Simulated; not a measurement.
## SiSe2 monolayer (2H) under uniaxial strain along the armchair direction, normal to a, with the width clamped

Aim: how do the optical modes of SiSe2 monolayer (2H) shift and split under this strain?

Program: an electronic-structure code. Level of theory: DFT PBE, scalar-relativistic, plane waves, PAW; PAW set soft_1. Results are calculated unless marked as measured.

Most raw output is cut from this account.

**1. Set-up**

The cell holds 3 atoms: 1 Si and 2 Se. Cell: a = 3.450 Å, b = 3.450 Å, c = 30.460 Å, α = 90.0°, β = 90.0°, γ = 120.0°. Vacuum lies along c. The height across the vacuum is the one that the program set for its solve, not the one typed.

**2. A rough relaxation first**

A rough relaxation comes first, because large forces or stress need no tight tolerances yet. The program lengthens the typed cell of 20.0 Å along the normal to 30.5 Å, as its cut-off of the electrostatics needs, and moves no atom.

Input file input.yaml:

```yaml
crystal:
  lattice:
    - [3.45, 0.0, 0.0]
    - [-1.725, 2.98779, 0.0]
    - [0.0, 0.0, 20.0]
  atoms:
    - { symbol: Si, position: [0.333333, 0.666667, 0.5] }
    - { symbol: Se, position: [0.666667, 0.333333, 0.58325] }
    - { symbol: Se, position: [0.666667, 0.333333, 0.41675] }
  periodic: [true, true, false]
kpoints:
  mp_grid: { grid: [6, 6, 1] }
hamiltonian:
  xc: pbe
  pseudopotentials: { kind: paw, paw: { folder: soft_1 } }
scf:
  occupations: { method: gaussian, width: 0.1 }
output:
  forces: true
  stress: true
  eigenvalues: true
relax:
  adjacent_minimum: "off"
  f_tol: 0.05
  max_steps: 80
  cell: { stress_2d_tol: 0.02 }
```

The run is started by

```console
$ dft run input.yaml --threads 4 --pin off --max-ram 16384MiB --backend cpu --events-out ev --progress --plain --runs-dir out
```

Wall time 10 s (4 threads of Arm Neoverse V1, shared host); peak memory 0.56 GiB.

Step by step:

| step | energy less that of the first step (eV) | largest force component (eV/Å) | volume (Å³) |
| --- | --- | --- | --- |
| 1 | 0.0000 | 1.0818 | 313.98 |
| 2 | 0.1773 | 2.1629 | 323.62 |
| 3 | -0.0878 | 0.2206 | 315.43 |
| 4 | -0.0918 | 0.0389 | 314.06 |
| 5 | -0.0922 | 0.0063 | 313.17 |
| 6 | -0.0922 | 0.0001 | 312.79 |
| 7* | -0.0922 | 0.0001 | 312.79 |

Relaxation steps marked * repeat the geometry before them on a plane-wave basis chosen anew for their cell, so energy and pressure can jump there. Relaxation step 2 was tried and not accepted.

The run keeps the 12 symmetry operations that it works with, so distortions that break them were not tested.

| cell as run | before | after | change |
| --- | --- | --- | --- |
| a (Å) | 3.450 | 3.443 | -0.2 % |
| b (Å) | 3.450 | 3.443 | -0.2 % |

The atoms that moved most (Å, along periodic axes as changes of fractional coordinates times the final cell, across vacuum about the mean position):

| atom | dx | dy | dz | length |
| --- | --- | --- | --- | --- |
| Se3 | 0.000 | 0.000 | 0.078 | 0.078 |
| Se2 | 0.000 | 0.000 | -0.078 | 0.078 |

The relaxed structure:

```xyz
3
Lattice="3.4435 0.0000 0.0000 -1.7217 2.9821 0.0000 0.0000 0.0000 30.4600" Properties=species:S:1:pos:R:3
Si    0.0000    1.9881   10.0000
Se    1.7217    0.9940   11.5873
Se    1.7217    0.9940    8.4127
```

This step gave:

| Property | Result |
| --- | --- |
| gap on the k-mesh | 0 eV |
| area per atom | 3.423 Å² |

The relaxation ends with a largest force component of 8.1e-5 eV/Å.

**3. Relaxation**

The cell and atoms are relaxed, since residual forces and stress would shift the frequencies.

Input file input.yaml:

```yaml
crystal:
  lattice:
    - [3.4434891696, 0.0, 0.0]
    - [-1.7217445848, 2.9821490985, 0.0]
    - [0.0, 0.0, 30.46]
  atoms:
    - { symbol: Si, position: [0.3333333333, 0.6666666667, 0.3282994091] }
    - { symbol: Se, position: [0.6666666667, 0.3333333333, 0.3804096425] }
    - { symbol: Se, position: [0.6666666667, 0.3333333333, 0.2761891757] }
  periodic: [true, true, false]
kpoints:
  mp_grid: { grid: [15, 15, 1] }
hamiltonian:
  xc: pbe
  pseudopotentials: { kind: paw, paw: { folder: soft_1 } }
scf:
  occupations: { method: gaussian, width: 0.1 }
output:
  forces: true
  stress: true
  eigenvalues: true
  write_density: true
  write_potential: true
  elf: true
  volumetric_format: npy
relax:
  adjacent_minimum: "off"
  f_tol: 0.005
  max_steps: 80
  cell: { stress_2d_tol: 0.02 }
```

The job ended after 27 s (4 threads; peak memory 0.65 GiB).

The steps of the relaxation:

| step | energy less that of the first step (eV) | largest force component (eV/Å) | volume (Å³) |
| --- | --- | --- | --- |
| 1 | 0.0000 | 0.0740 | 312.79 |
| 2 | 0.0018 | 0.1667 | 309.94 |
| 3 | -0.0007 | 0.0119 | 311.62 |
| 4 | -0.0007 | 0.0001 | 311.41 |
| 5* | -0.0007 | 0.0001 | 311.41 |

Relaxation steps marked * repeat the geometry before them on a plane-wave basis chosen anew for their cell, so energy and pressure can jump there. Relaxation step 2 was tried and not accepted.

Forces are held to the 12 operations that the run works with; a distortion that breaks them can't arise in this run.

| cell as run | before | after | change |
| --- | --- | --- | --- |
| a (Å) | 3.443 | 3.436 | -0.2 % |
| b (Å) | 3.443 | 3.436 | -0.2 % |

Final coordinates:

```cif
data_structure
_symmetry_space_group_name_H-M 'P 1'
_symmetry_Int_Tables_number 1
_cell_length_a 3.4359
_cell_length_b 3.4359
_cell_length_c 30.4600
_cell_angle_alpha 90.000
_cell_angle_beta 90.000
_cell_angle_gamma 120.000
_cell_volume 311.41
loop_
_atom_site_label
_atom_site_type_symbol
_atom_site_fract_x
_atom_site_fract_y
_atom_site_fract_z
_atom_site_occupancy
Si1 Si 0.33333 0.66667 0.32830 1
Se2 Se 0.66667 0.33333 0.38060 1
Se3 Se 0.66667 0.33333 0.27599 1
```

This step gave:

| Property | Result |
| --- | --- |
| area per atom | 3.408 Å² |

Valence density in the ac plane at fractional y = 0.333, with atoms of Se within 0.2 Å of it. It is the smooth field of the valence electrons, not physical close to the nuclei.

Ten steps, logarithmic in the rise over the least value, from '0' (0 e/Å³) to '9' (23 e/Å³), each cell a mean:
```
00000000000000
00000000000000
00000000000000
00000000000000
00000000000000
00000000000000
00000000000000
00000000000000
00000000000000
00000000000000
00000000000000
00000000000000
00000000000000
00000000000000
10001125899632
11111123455322
11111122344322
11001225899632
00000000111100
00000000000000
00000000000000
00000000000000
00000000000000
00000000000000
```
Columns run along a (3.4 Å), rows up along c (30.5 Å). Atoms in or near the plane, at fractional coordinates: Se at (0.67, 0.38), Se at (0.67, 0.28).

ELF in the ac plane at fractional y = 0.333, with atoms of Se within 0.2 Å of it. It is the smooth field of the valence electrons, not physical close to the nuclei.

Ten even steps from '0' (0.00) to '9' (0.78), each cell a mean:
```
00000000000000
00000000000000
00000000000000
00000000000000
00000000000000
00000000000000
00000000000000
00000000000000
00000000000000
00000000000000
00000000000000
00000000000000
00000000111000
20001468899875
73125899766899
75556777655677
76556776555667
73126998655899
30002478999986
00000001111100
00000000000000
00000000000000
00000000000000
00000000000000
```
Columns run along a (3.4 Å), rows up along c (30.5 Å). Atoms in or near the plane, at fractional coordinates: Se at (0.67, 0.38), Se at (0.67, 0.28).

Electrostatic potential energy in the ac plane at fractional y = 0.333, with atoms of Se within 0.2 Å of it. With pseudopotentials it is smooth inside the atoms' cores, unlike the true potential.

Ten even steps from '0' (-18 eV) to '9' (0 eV), each cell a mean:
```
99999999999999
99999999999999
99999999999999
99999999999999
99999999999999
99999999999999
99999999999999
99999999999999
99999999999999
99999999999999
99999999999999
99999999999999
99999999999999
99999999888899
78887410455202
65556543333235
55555543333345
68887400465102
99999998878889
99999999999999
99999999999999
99999999999999
99999999999999
99999999999999
```
Columns run along a (3.4 Å; values clipped at the 3rd and 97th percentile), rows up along c (30.5 Å). Atoms in or near the plane, at fractional coordinates: Se at (0.67, 0.38), Se at (0.67, 0.28).

**4. Tight relaxation**

Phonons need small forces and stress, so the relaxation is finished with tight tolerances on 15×15×1 k points.

Input file input.yaml:

```yaml
crystal:
  lattice:
    - [3.4358722892, 0.0, 0.0]
    - [-1.7179361446, 2.9755526866, 0.0]
    - [0.0, 0.0, 30.46]
  atoms:
    - { symbol: Si, position: [0.3333333333, 0.6666666667, 0.3282994091] }
    - { symbol: Se, position: [0.6666666667, 0.3333333333, 0.3806042055] }
    - { symbol: Se, position: [0.6666666667, 0.3333333333, 0.2759946127] }
  periodic: [true, true, false]
kpoints:
  mp_grid: { grid: [15, 15, 1] }
hamiltonian:
  xc: pbe
  pseudopotentials: { kind: paw, paw: { folder: soft_1 } }
scf:
  occupations: { method: methfessel_paxton, width: 0.2 }
output:
  forces: true
  stress: true
  eigenvalues: true
relax:
  adjacent_minimum: "off"
  f_tol: 0.001
  max_steps: 60
  cell: { stress_2d_tol: 0.002 }
```

Run time: 21 s. Hardware: 4 threads; peak memory 0.65 GiB; 81 s of CPU time.

Little changed from the start: no atom moved by 0.005 Å and no cell edge by 0.1 %.

The largest force component left is 0.0065 meV/Å, within the tolerances set.

**5. Zone-centre response at rest**

Phonons follow from the second derivative of the energy, found here by linear response.

The modes at rest are the reference of the series.

input.yaml, the sections that differ from step 4:

```yaml
crystal:
  lattice:
    - [3.4359137026, 0.0, 0.0]
    - [-1.7179568513, 2.9755885516, 0.0]
    - [0.0, 0.0, 30.46]
  atoms:
    - { symbol: Si, position: [0.3333333333, 0.6666666667, 0.3282994091] }
    - { symbol: Se, position: [0.6666666667, 0.3333333333, 0.3806015592] }
    - { symbol: Se, position: [0.6666666667, 0.3333333333, 0.275997259] }
  periodic: [true, true, false]
output:
  eigenvalues: true
phonons:
  method: dfpt
# kpoints, hamiltonian, scf: as in step 4
# relax: removed
```

The job ended after 80 s (4 threads; peak memory 1.7 GiB; 5.1 min of CPU time).

Numbers from this step:

- sum-rule residual before enforcement: 1.58e-5 eV/Å²
- point group: -6m2
- highest optical mode at the zone centre (no LO-TO term): 355.9 cm⁻¹
- lowest optical zone-centre mode: -106.7 cm⁻¹

Patterns of degenerate modes are one choice out of their space. Modes at Γ, with each element's share of the kinetic energy (negative means imaginary):

| mode | frequency (cm⁻¹) | symmetry | Si % | Se % |
| --- | --- | --- | --- | --- |
| 1 | -106.7 | E'' | 0 | 100 |
| 2 | -106.7 | E'' | 0 | 100 |
| 3 | 0.0 | acoustic | 15 | 85 |
| 4 | 0.0 | acoustic | 15 | 85 |
| 5 | 0.0 | acoustic | 15 | 85 |
| 6 | 202.1 | E' | 85 | 15 |
| 7 | 202.1 | E' | 85 | 15 |
| 8 | 216.0 | A1' | 0 | 100 |
| 9 | 355.9 | A2'' | 85 | 15 |

Displacements in mode 1 (-106.7 cm⁻¹), the largest set to 1:
```
Si1  0.00  0.00  0.00
Se2  1.00  0.47  0.00
Se3 -1.00 -0.47  0.00
```

Displacements in mode 9 (355.9 cm⁻¹), the largest set to 1:
```
Si1  0.00  0.00  1.00
Se2  0.00  0.00 -0.18
Se3  0.00  0.00 -0.18
```

Before it was imposed, the acoustic sum rule was missed by 1.6e-5 eV/Å². Small misses are needed for a sound result but don't prove that mesh and cutoff are converged. The lowest optical mode is imaginary, 106.7i cm⁻¹, so the energy falls along it.

**6. Relaxation of a member: uniaxial strain of +5 % along the armchair direction, normal to a, with the width clamped**

The cell takes a uniaxial strain of +5 % along the armchair direction, normal to a, with the width clamped. The cell is held, and the atoms relax in it.

input.yaml, the sections that differ from step 5:

```yaml
crystal:
  lattice:
    - [3.4359137026, 0.0, 0.0]
    - [-1.7179568513, 3.1243679792, 0.0]
    - [0.0, 0.0, 30.46]
  atoms:
    - { symbol: Si, position: [0.3328359055, 0.665671811, 0.3282994091] }
    - { symbol: Se, position: [0.6669153806, 0.3338307612, 0.3804330801] }
    - { symbol: Se, position: [0.6669153806, 0.3338307612, 0.2761657381] }
  periodic: [true, true, false]
output:
  forces: true
  stress: true
  eigenvalues: true
relax:
  adjacent_minimum: "off"
  f_tol: 0.001
  max_steps: 60
# kpoints, hamiltonian, scf: as in step 5
# phonons: removed
```

Elapsed: 54 s, on 4 threads; peak memory 0.85 GiB; 3.5 min of CPU time.

Hardly anything moved in the relaxation; the energy changed by under 0.2 meV an atom.

Numbers from this step:

```
area per atom : 3.578 Å²
```

The largest force component left is 0.30 meV/Å.

**7. Zone-centre modes of the member: uniaxial strain of +5 % along the armchair direction, normal to a, with the width clamped**

The zone-centre modes follow for uniaxial strain of +5 % along the armchair direction, normal to a, with the width clamped.

input.yaml, the sections that differ from step 6:

```yaml
crystal:
  lattice:
    - [3.4359137026, 0.0, 0.0]
    - [-1.7179568513, 3.1243679792, 0.0]
    - [0.0, 0.0, 30.46]
  atoms:
    - { symbol: Si, position: [0.332201685, 0.6644033699, 0.3282994091] }
    - { symbol: Se, position: [0.6672324909, 0.3344649817, 0.3804230669] }
    - { symbol: Se, position: [0.6672324909, 0.3344649817, 0.2761757513] }
  periodic: [true, true, false]
output:
  eigenvalues: true
phonons:
  method: dfpt
# kpoints, hamiltonian, scf: as in step 6
# relax: removed
```

Run time: 2.1 min. Hardware: 4 threads; peak memory 1.8 GiB; 8.1 min of CPU time.

Numbers from this step:

- sum-rule residual before enforcement: 3.02e-5 eV/Å²
- point group: mm2
- highest optical mode at the zone centre (no LO-TO term): 349.7 cm⁻¹
- lowest optical zone-centre mode: -124.9 cm⁻¹

Patterns of degenerate modes are one choice out of their space. Modes at Γ, with each element's share of the kinetic energy (negative means imaginary):

| mode | frequency (cm⁻¹) | symmetry | Si % | Se % |
| --- | --- | --- | --- | --- |
| 1 | -124.9 | B1 | 0 | 100 |
| 2 | -113.7 | A2 | 0 | 100 |
| 3 | 0.0 | acoustic | 15 | 85 |
| 4 | 0.0 | acoustic | 15 | 85 |
| 5 | 0.0 | acoustic | 15 | 85 |
| 6 | 157.8 | A1 | 83 | 17 |
| 7 | 199.0 | B2 | 85 | 15 |
| 8 | 226.4 | A1 | 1 | 99 |
| 9 | 349.7 | B1 | 85 | 15 |

Displacements in mode 1 (-124.9 cm⁻¹), the largest set to 1:
```
Si1  0.00  0.00  0.02
Se2  0.00 -1.00  0.00
Se3  0.00  1.00  0.00
```

Displacements in mode 8 (226.4 cm⁻¹), the largest set to 1:
```
Si1  0.00  0.29  0.00
Se2  0.00 -0.05  1.00
Se3  0.00 -0.05 -1.00
```

The lowest optical mode is imaginary, 124.9i cm⁻¹, so the energy falls along it, and the highest lies at 349.7 cm⁻¹.

(Continued in part 2 of 2.)

[Logs are printed without paths, hosts, clocks, repeated set-up lines and the standing remarks that a program may print on its own settings, such as how far it seeks lower states.]

[Hosts, paths, dates, database ids (printed as entryN), source tags and the programs' standing remarks are cut or masked in the printed files.]
